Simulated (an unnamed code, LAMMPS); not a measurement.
# Glassy 67SiO2-13Li2O-10Na2O-10SrO (mol %) (113 atoms): cost and accuracy of settings, part 2 of 3

Aim: see how far forces, energy, pressure and gap of glassy 67SiO2-13Li2O-10Na2O-10SrO (mol %) (113 atoms) move when the settings change, and what each change costs. A setting counts as converged where the r.m.s. difference of forces stays under 1 % of the r.m.s. force.

unnamed code; Kohn-Sham DFT, PBE, PAW (set soft_2), plane waves.

The cell: 26 Si, 10 Li, 8 Na, 4 Sr and 65 O. The quench rate of 25 K/ps is many orders above laboratory rates. The network of bonds at the start is that of the classical potential that made the cell. Only the Γ point is sampled, in a cell whose shortest periodic width is 11 Å.

So far. Step 4 (R2SCAN+rVV10 (500 eV)): Forces differ from the reference by 136 meV/Å r.m.s., 10 % of their size; the pressure by -4.7 GPa and the gap by +0.34 eV. It took 67 s and 9 cycles; the reference's time can't be set against it, since the two runs asked for unlike analyses. Step 5 (Support functions medium): Forces differ from the reference by 0.55 meV/Å r.m.s., 0.041 % of their size, well within a tolerance of 1 %; the energy by -4.6 meV/atom.

## (6) Charge +1 (smearing 0.025 eV, spin polarised)

One electron is taken out with the atoms held, which probes the frontier levels; spin is allowed. Besides, the occupations change to fermi-dirac smearing of 0.025 eV.

This step: Kohn-Sham DFT, PBE, PAW (set soft_2), plane waves (unnamed code).

The input, input.yaml:

```yaml
crystal:
  lattice:
    - [11.47424, 0.0, 0.0]
    - [0.0, 11.47424, 0.0]
    - [0.0, 0.0, 11.47424]
  atoms:
    [... the 113 atom lines of step 3 ...]
total_charge: 1
kpoints:
  mp_grid: { grid: [1, 1, 1] }
hamiltonian:
  xc: pbe
scf:
  occupations: { method: fermi_dirac, width: 0.025 }
  lower_state_search: "off"
output:
  forces: true
  stress: true
  populations: true
  dos:
    method: { smearing: { sigma: 0.15 } }
    de: 0.1
    projected: { site_lists: { Li: [Li], Na: [Na], O: [O], Si: [Si], Sr: [Sr] } }
  eigenvalues: true
  write_density: true
  write_potential: true
  volumetric_format: npy
magnetization:
  spin_polarized: true
```

Launch:

```console
$ dft run input.yaml --threads 8 --pin off --max-ram 15872MiB --backend cpu --events-out ev --progress --plain --runs-dir out
```

Wall time 29 s (8 threads of Intel Xeon Platinum 8488C (Sapphire Rapids), shared host); peak memory 3.6 GiB; 3.4 min of CPU time.

The program notes that spin was on with no starting moments.

Keys that differ from the reference: magnetization.spin_polarized = true, scf.lower_state_search = "off", scf.occupations.method = "fermi_dirac", scf.occupations.width = 0.025 and total_charge = 1.

Forces differ from the reference by 175 meV/Å r.m.s., 13 % of their size. It took 29 s and 34 cycles; the reference's time can't be set against it, since the two runs asked for unlike analyses. The charged cell sits on a uniform background, and 3 levels, counted over both spins, are partly filled, with a moment of 0.98 μB; smearing, self-interaction or a start without moments can each leave the charge so.

Read from the output:

```yaml
free_energy: -81652.9291 eV
free_energy_per_atom: -722.5923 eV/atom
scf_cycles: 34
pressure: 5.955 GPa
r_m_s_force_component: 1.346 eV/Å
longest_force: 5.536 eV/Å
fermi_energy: 3.453 eV
levels_partly_filled_by_over_2_per_cent: 3
total_moment: 0.9833 μB
absolute_moment: 1.08 μB
spilling_of_the_projection: 0.01176
```

Length of the force by element:

```
element  coordination  atoms  mean length of the force (eV/Å)  spread  least   most
     Li           all     10                            0.978   0.472  0.306   1.94
     Na           all      8                            0.744   0.345  0.234   1.34
      O           all     65                             2.20    1.19  0.417   5.54
     Si           all     26                             2.59   0.769  0.885   4.82
     Sr           all      4                            0.593   0.206  0.367  0.927
```

Löwdin charges by element (they lack the spilled electrons, 0.066 e an atom on average):

```csv
element,coordination,atoms,mean charge (e),spread,least,most
Li,all,10,0.780,0.0165,0.753,0.801
Na,all,8,0.810,0.0186,0.772,0.837
O,all,65,-0.882,0.0896,-1.05,-0.786
Si,all,26,1.70,0.0383,1.63,1.78
Sr,all,4,1.81,0.0058,1.80,1.82
```

Magnetic moments by element:

```csv
element,coordination,atoms,mean moment (μB),spread,least,most
Li,all,10,0,1.0e-4,-2.0e-4,1.0e-4
Na,all,8,1.0e-4,1.0e-4,-1.0e-4,2.0e-4
O,all,65,0.0112,0.0248,0,0.128
Si,all,26,-2.0e-4,3.0e-4,-0.0013,0
Sr,all,4,2.0e-4,5.0e-4,-3.0e-4,0.0011
```

Density of states as counts of states in windows of 1 eV (from the Fermi level), total and the larger projections:

```csv
from (eV),to (eV),total up,total down,O p,Si p
-10,-9,4.1,4.0,5.4,0.4
-9,-8,6.4,6.5,8.8,1.0
-8,-7,8.6,8.6,12.3,2.0
-7,-6,13.2,13.2,20.0,4.9
-6,-5,6.9,6.9,10.7,2.7
-5,-4,18.9,18.6,29.9,3.9
-4,-3,33.7,33.6,57.8,4.3
-3,-2,36.5,36.2,66.5,2.4
-2,-1,38.9,38.9,73.3,1.8
-1,0,27.5,26.8,52.1,0.7
0,1,0.3,1.7,2.0,0.0
1,3,0.0,0.0,0.0,0.0
3,4,1.1,1.1,0.1,0.0
4,5,2.4,2.4,0.3,0.2
```

Between -26 and -10 eV lie 202 more states.

The stored curve holds about 590 of the 635 electrons; the rest, give or take the few that broadening carries across the Fermi level, lie in deeper levels below its range.

The levels nearest the highest filled one (over half full), pooled over k-points and spins:

```csv
level less the highest filled one (eV),occupation
-0.127,0.994
-0.124,0.994
-0.101,0.984
-0.0696,0.947
-0.0041,0.563
0,0.523
3.51,0
3.52,0
4.15,0
4.16,0
4.84,0
4.85,0
```

Spin density in the ac plane at fractional y = 0.493, with atoms of Si and Li and Na and O within 0.2 Å of it.

Values in units of 1e-2 e/Å³, 13 rows by 16 columns, each cell a mean:
```
0.0 0.0 0.0 0.0 0.0 0.0 0.0 0.0 0.0 0.0 0.0 0.0 0.0 0.0 0.0 0.0
0.0 0.0 0.0 0.0 0.0 0.0 0.0 0.0 0.0 0.0 0.0 0.0 0.0 0.0 0.0 0.0
0.0 0.0 0.0 0.0 0.0 0.1 0.0 0.0 0.0 0.0 0.0 0.0 0.0 0.0 0.0 0.0
0.0 0.0 0.0 0.0 0.5 0.1 0.0 0.2 0.5 0.1 0.0 0.0 0.0 0.0 0.0 0.0
0.0 0.0 0.0 0.1 0.4 0.1 0.0 0.8 3.7 2.9 0.2 0.0 0.0 0.0 0.0 0.0
0.0 0.1 0.0 0.0 0.0 0.0 0.0 0.1 0.1 0.3 0.0 0.0 0.0 0.0 0.0 0.0
0.1 1.4 0.7 0.0 0.2 0.4 0.0 0.0 0.0 0.0 0.0 0.0 0.0 0.0 0.0 0.0
0.3 1.3 0.1 0.0 0.6 2.0 0.0 0.0 0.0 0.0 0.0 0.0 0.0 0.0 0.0 0.0
0.0 0.0 0.0 0.0 0.0 0.2 0.0 0.0 0.0 0.0 0.0 0.0 0.0 0.0 0.0 0.0
0.0 0.0 0.3 0.1 0.0 0.0 0.0 0.0 0.0 0.0 0.0 0.0 0.0 0.0 0.0 0.0
0.0 0.0 0.0 0.0 0.0 0.0 0.0 0.0 0.0 0.0 0.0 0.0 0.0 0.0 0.0 0.0
0.0 0.0 0.0 0.0 0.0 0.0 0.0 0.0 0.0 0.0 0.0 0.0 0.0 0.0 0.0 0.0
0.0 0.0 0.0 0.0 0.0 0.0 0.0 0.0 0.0 0.0 0.0 0.0 0.0 0.0 0.0 0.0
```
Columns run along a (11.5 Å), rows up along c (11.5 Å). Atoms in or near the plane, at fractional coordinates: Si at (0.21, 0.12), Si at (0.73, 0.45), Li at (0.65, 0.96), Li at (0.47, 0.50), Na at (0.99, 0.67), O at (0.54, 0.65), O at (0.09, 0.46), O at (0.92, 0.89), O at (0.09, 0.04), O at (0.82, 0.32), O at (0.32, 0.41).

Electrostatic potential energy in the ac plane at fractional y = 0.493, with atoms of Si and Li and Na and O within 0.2 Å of it. With pseudopotentials it is smooth inside the atoms' cores, unlike the true potential.

Ten even steps from '_' (-40 eV) to '@' (10 eV), each cell a mean:
```
==##%%%%@@@@@@@@@@@@@@%%##**##%%@@@@%%**::::++%%@@@@@@@@%%**==::
##%%@@@@@@@@@@@@@@@@@@%%**--++%%@@@@%%##====**%%@@@@@@@@++::::**
@@@@@@@@@@@@@@@@@@@@@@%%%%####%%@@@@@@@@%%%%%%@@@@@@@@%%::__..**
@@@@@@@@@@@@@@@@@@@@@@@@@@@@@@@@@@@@@@@@@@@@@@@@%%%%%%@@**==**@@
@@@@@@@@@@@@@@@@@@@@@@@@@@@@@@@@@@@@@@@@@@@@@@@@##++++##@@@@@@@@
%%@@@@@@@@@@@@@@@@@@@@@@@@@@@@@@@@@@@@@@@@@@@@%%**====##%%%%%%%%
==##@@@@@@@@@@%%####@@@@@@@@@@@@%%##%%@@@@@@@@@@%%####%%%%%%**--
__++%%@@@@@@%%++::::##@@@@@@@@%%--..--%%@@@@@@@@@@@@@@@@%%##::__
::##%%@@@@@@@@##====%%@@@@@@@@%%::__::##@@@@@@@@@@@@@@@@@@%%++::
%%%%@@@@@@@@@@@@@@@@@@@@@@@@@@@@##**##@@@@@@@@@@@@####@@@@@@%%%%
@@@@@@@@@@@@@@@@@@@@@@@@@@@@%%##%%@@@@@@@@@@@@%%##====%%@@@@@@@@
@@@@**++%%@@@@@@@@@@@@@@@@##==::==%%@@@@@@%%++====++##@@@@@@@@@@
@@++..__::%%%%%%@@%%##%%@@%%++--++%%@@@@%%++______--##@@@@@@@@@@
@@##::..--++==++**--__::##@@%%##%%@@%%**++++______::##@@@@@@@@@@
@@@@@@%%##==::--**--..--##@@@@%%@@@@%%****##++--==**##%%@@@@@@@@
@@@@@@@@%%**++**%%%%%%%%@@@@%%%%%%@@@@@@@@@@%%%%**::..==%%@@@@@@
@@@@@@@@%%****%%@@@@@@@@@@%%##**##%%@@@@@@@@@@@@**..__::%%@@@@@@
@@@@@@@@**::::**@@@@@@@@%%%%**++**##%%@@@@@@@@@@%%++--++%%@@@@@@
@@@@@@@@##====##%%@@@@@@@@%%##**##%%%%@@@@@@@@@@##--..::**%%@@@@
@@@@@@@@%%++::--++%%@@@@@@@@%%%%%%%%@@@@@@@@%%%%**..____==%%@@@@
@@@@@@%%**______::##@@@@@@@@@@@@@@@@@@@@@@%%**%%##++--==++##@@@@
@@%%++==++..____--##@@@@@@@@@@@@@@@@@@@@@@@@@@@@@@%%%%##**##%%@@
##==____::**++++##%%@@@@@@@@@@@@@@@@@@@@@@@@@@@@@@@@@@@@%%%%##**
==++::..++%%%%%%@@@@@@@@@@%%%%@@@@@@@@%%****%%@@@@@@@@@@%%##==::
```
Columns run along a (11.5 Å; values clipped at the 3rd and 97th percentile), rows up along c (11.5 Å). Atoms in or near the plane, at fractional coordinates: Si at (0.21, 0.12), Si at (0.73, 0.45), Li at (0.65, 0.96), Li at (0.47, 0.50), Na at (0.99, 0.67), O at (0.54, 0.65), O at (0.09, 0.46), O at (0.92, 0.89), O at (0.09, 0.04), O at (0.82, 0.32), O at (0.32, 0.41).

## (7) Functional HSE06

HSE06 mixes in a quarter of exact exchange at short range, which counters self-interaction, at a higher cost.

This step: Kohn-Sham DFT, HSE06, PAW (set soft_2), plane waves (unnamed code).

input.yaml, the sections that differ from step 6:

```yaml
hamiltonian:
  xc: hse06
scf:
  occupations: { method: fixed }
output:
  forces: true
  stress: true
  populations: true
  dos:
    method: { smearing: { sigma: 0.15 } }
    de: 0.1
    projected: { site_lists: { Li: [Li], Na: [Na], O: [O], Si: [Si], Sr: [Sr] } }
  eigenvalues: true
# crystal, kpoints: as in step 6
# total_charge: removed
# magnetization: removed
```

The job ended after 2.2 min (8 threads; peak memory 5.6 GiB; 16 min of CPU time).

The program notes that the exchange threshold is loose for the stress and the SCF threshold is loose for the stress.

Forces differ from the reference by 179 meV/Å r.m.s., 13 % of their size; the pressure by -4.1 GPa and the gap by +1.5 eV. It took 2.2 min and 15 cycles; the reference's time can't be set against it, since the two runs asked for unlike analyses.

The run gave:

```
free energy                                      : -81668.3112 eV
free energy per atom                             : -722.7284 eV/atom
SCF cycles                                       : 15
pressure                                         : 1.436 GPa
r.m.s. force component                           : 1.262 eV/Å
longest force                                    : 5.121 eV/Å
Fermi energy                                     : 2.875 eV
gap (highest filled to lowest empty level) : 4.431 eV
spilling of the projection                       : 0.01184
```

Length of the force by element:

| element | coordination | atoms | mean length of the force (eV/Å) | spread | least | most |
| --- | --- | --- | --- | --- | --- | --- |
| Li | all | 10 | 1.04 | 0.543 | 0.289 | 2.23 |
| Na | all | 8 | 0.837 | 0.355 | 0.271 | 1.37 |
| O | all | 65 | 1.94 | 1.09 | 0.394 | 5.12 |
| Si | all | 26 | 2.61 | 0.827 | 1.13 | 4.63 |
| Sr | all | 4 | 0.783 | 0.185 | 0.600 | 1.07 |

Löwdin charges by element (they lack the spilled electrons, 0.067 e an atom on average):

```csv
element,coordination,atoms,mean charge (e),spread,least,most
Li,all,10,0.790,0.0164,0.761,0.810
Na,all,8,0.824,0.018,0.788,0.854
O,all,65,-0.924,0.0954,-1.09,-0.823
Si,all,26,1.76,0.0398,1.69,1.83
Sr,all,4,1.82,0.0051,1.81,1.83
```

States in the cell by windows of 1 eV, zero at the Fermi level; the larger projections on atomic orbitals stand beside the total:

| from (eV) | to (eV) | total | O p | Si p |
| --- | --- | --- | --- | --- |
| -10 | -9 | 9.8 | 6.8 | 0.8 |
| -9 | -8 | 17.8 | 12.9 | 2.2 |
| -8 | -7 | 24.8 | 18.9 | 4.5 |
| -7 | -6 | 14.8 | 11.5 | 2.7 |
| -6 | -5 | 34.3 | 27.8 | 3.3 |
| -5 | -4 | 60.4 | 52.2 | 3.7 |
| -4 | -3 | 66.7 | 60.8 | 2.3 |
| -3 | -2 | 68.9 | 64.8 | 1.6 |
| -2 | -1 | 56.8 | 54.2 | 0.9 |
| -1 | 0 | 22.3 | 21.4 | 0.3 |
| 0 | 1 | 1.2 | 1.2 | 0.0 |
| 1 | 4 | 0.0 | 0.0 | 0.0 |
| 4 | 5 | 3.1 | 0.1 | 0.1 |

With fixed occupations the program's Fermi level is the highest filled level; weight inside the gap is the broadening of levels at its edges.

Between -26 and -10 eV lie 214 more states.

The stored curve holds about 592 of the 636 electrons; the rest, give or take the few that broadening carries across the Fermi level, lie in deeper levels below its range.

The levels nearest the highest filled one (over half full), pooled over k-points and spins:

```csv
level less the highest filled one (eV),occupation
-0.580,2
-0.440,2
-0.271,2
-0.243,2
-0.0688,2
0,2
4.43,0
5.01,0
5.79,0
5.87,0
6.20,0
6.25,0
```

## (8) With scf.initial_density.chi_scale = 0.1

Changed here: scf.initial_density.chi_scale = 0.1.

This step: Kohn-Sham DFT, PBE, PAW (set soft_2), plane waves (unnamed code).

input.yaml, as its differences from that of step 7:

```diff
@@ -10,5 +10,6 @@
 hamiltonian:
-  xc: hse06
+  xc: pbe
 scf:
   occupations: { method: fixed }
+  initial_density: { chi_scale: 0.1 }
 output:
```

Run time: 12 s. Hardware: 8 threads; peak memory 2.2 GiB; 86 s of CPU time.

Forces differ from the reference by 0.019 meV/Å r.m.s., 0.0014 % of their size, well within a tolerance of 1 %.

## (9) The ladder side by side

Each row is set against the plane-wave reference (Kohn-Sham DFT, PBE, PAW (set soft_2), plane waves; r.m.s. force component 1.36 eV/Å). Energies are set beside the reference only for runs with its functional, potentials and electron count. Times are for 8 threads of Intel Xeon Platinum 8488C (Sapphire Rapids), shared host. The reference's time includes ELF and grids, which some other runs skip.

```
                                          run  Δ force, r.m.s. (meV/Å)  share of r.m.s. force (%)  Δ energy (meV/atom)  Δ pressure (GPa)  Δ gap (eV)  cycles     time  host memory (GiB)
                                    reference                        -                          -                    -                 -           -       9     12 s                2.2
                        r2SCAN+rVV10 (500 eV)                      136                       10.0                    -             -4.74       0.342       9     67 s                5.6
                     support functions medium                    0.554                     0.0408                -4.56            0.0073      1.0e-4      15     89 s                4.5
charge +1 (smearing 0.025 eV, spin polarised)                      175                       12.9                    -                 -           -      34     29 s                3.6
                             functional HSE06                      179                       13.2                    -             -4.06        1.51      15  2.2 min                5.6
          scf.initial_density.chi_scale = 0.1                    0.019                     0.0014                    0                 0      1.0e-4      13     12 s                2.2
```

## (10) The reference in detail

The comparisons rest on this run, so its electronic structure is set out here.

Length of the force by element:

```
element  coordination  atoms  mean length of the force (eV/Å)  spread  least  most
     Li           all     10                             1.02   0.513  0.295  2.10
     Na           all      8                            0.815   0.367  0.218  1.39
      O           all     65                             2.21    1.20  0.487  5.63
     Si           all     26                             2.58   0.838  0.971  4.66
     Sr           all      4                            0.747   0.181  0.583  1.02
```

Löwdin charges by element (they lack the spilled electrons, 0.067 e an atom on average):

```csv
element,coordination,atoms,mean charge (e),spread,least,most
Li,all,10,0.778,0.0166,0.751,0.799
Na,all,8,0.806,0.0183,0.769,0.833
O,all,65,-0.893,0.094,-1.05,-0.793
Si,all,26,1.70,0.0403,1.63,1.77
Sr,all,4,1.80,0.0051,1.80,1.81
```

States in the cell by windows of 1 eV, zero at the Fermi level; the larger projections on atomic orbitals stand beside the total:

| from (eV) | to (eV) | total | O p | Si p |
| --- | --- | --- | --- | --- |
| -10 | -9 | 11.8 | 8.0 | 0.8 |
| -9 | -8 | 14.7 | 10.3 | 1.6 |
| -8 | -7 | 21.7 | 16.1 | 3.6 |
| -7 | -6 | 22.5 | 17.3 | 4.3 |
| -6 | -5 | 20.4 | 16.0 | 2.5 |
| -5 | -4 | 58.7 | 49.1 | 4.6 |
| -4 | -3 | 71.1 | 63.6 | 3.0 |
| -3 | -2 | 72.4 | 67.4 | 2.0 |
| -2 | -1 | 66.1 | 62.9 | 1.2 |
| -1 | 0 | 24.3 | 23.2 | 0.4 |
| 0 | 1 | 1.6 | 1.5 | 0.0 |
| 1 | 2 | 0.0 | 0.0 | 0.0 |
| 2 | 3 | 1.8 | 0.1 | 0.0 |
| 3 | 4 | 2.2 | 0.2 | 0.0 |
| 4 | 5 | 11.2 | 0.8 | 0.7 |

The curve was stored every 0.10 eV, coarse against its broadening of 0.08 eV, so these counts are rough.

With fixed occupations the program's Fermi level is the highest filled level; weight inside the gap is the broadening of levels at its edges.

Between -26 and -10 eV lie 207 more states.

The stored curve holds about 592 of the 636 electrons; the rest, give or take the few that broadening carries across the Fermi level, lie in deeper levels below its range.

The levels nearest the highest filled one (over half full), pooled over k-points and spins:

```
level less the highest filled one (eV)  occupation
                                -0.546           2
                                -0.397           2
                                -0.277           2
                                -0.253           2
                               -0.0645           2
                                     0           2
                                  2.92           0
                                  3.52           0
                                  4.22           0
                                  4.30           0
                                  4.61           0
                                  4.67           0
```

Electrostatic potential energy in the ac plane at fractional y = 0.493, with atoms of Si and Li and Na and O within 0.2 Å of it. With pseudopotentials it is smooth inside the atoms' cores, unlike the true potential.

Ten even steps from '0' (-41 eV) to '9' (10 eV), each cell a mean:
```
47889999999876789986225899998642
78999999999863589987446899995226
99999999999887789999888999982016
99999999999999999999999988886469
99999999999999999999999975579999
89999999999999999999999864478888
47999998779999998889999987788863
05899985227999983138999999998720
26899997448999982027999999999852
88999999999999997679999997799988
99999999999999878999999874489999
99658999999997424899985445799999
95102888987898535899850003799999
97213645630279878986550002799999
99987423631379989986675346789999
99998656888899888999998862148999
99998668999998767889999961028999
99996226999988656789999985358999
99997447899998767889999873126899
99998523589999888899998861004899
99986000279999999999986875345799
98545100379999999999999998876789
74002655789999999999999999998876
45215888999998899998668999998742
```
Columns run along a (11.5 Å; values clipped at the 3rd and 97th percentile), rows up along c (11.5 Å). Atoms in or near the plane, at fractional coordinates: Si at (0.21, 0.12), Si at (0.73, 0.45), Li at (0.65, 0.96), Li at (0.47, 0.50), Na at (0.99, 0.67), O at (0.54, 0.65), O at (0.09, 0.46), O at (0.92, 0.89), O at (0.09, 0.04), O at (0.82, 0.32), O at (0.32, 0.41).

[end of part 2 of 3]

[Logs are printed without paths, hosts, clocks, repeated set-up lines and the standing remarks that a program may print on its own settings, such as how far it seeks lower states.]

[Hosts, paths, dates, database ids (printed as entryN), source tags and the programs' standing remarks are cut or masked in the printed files.]
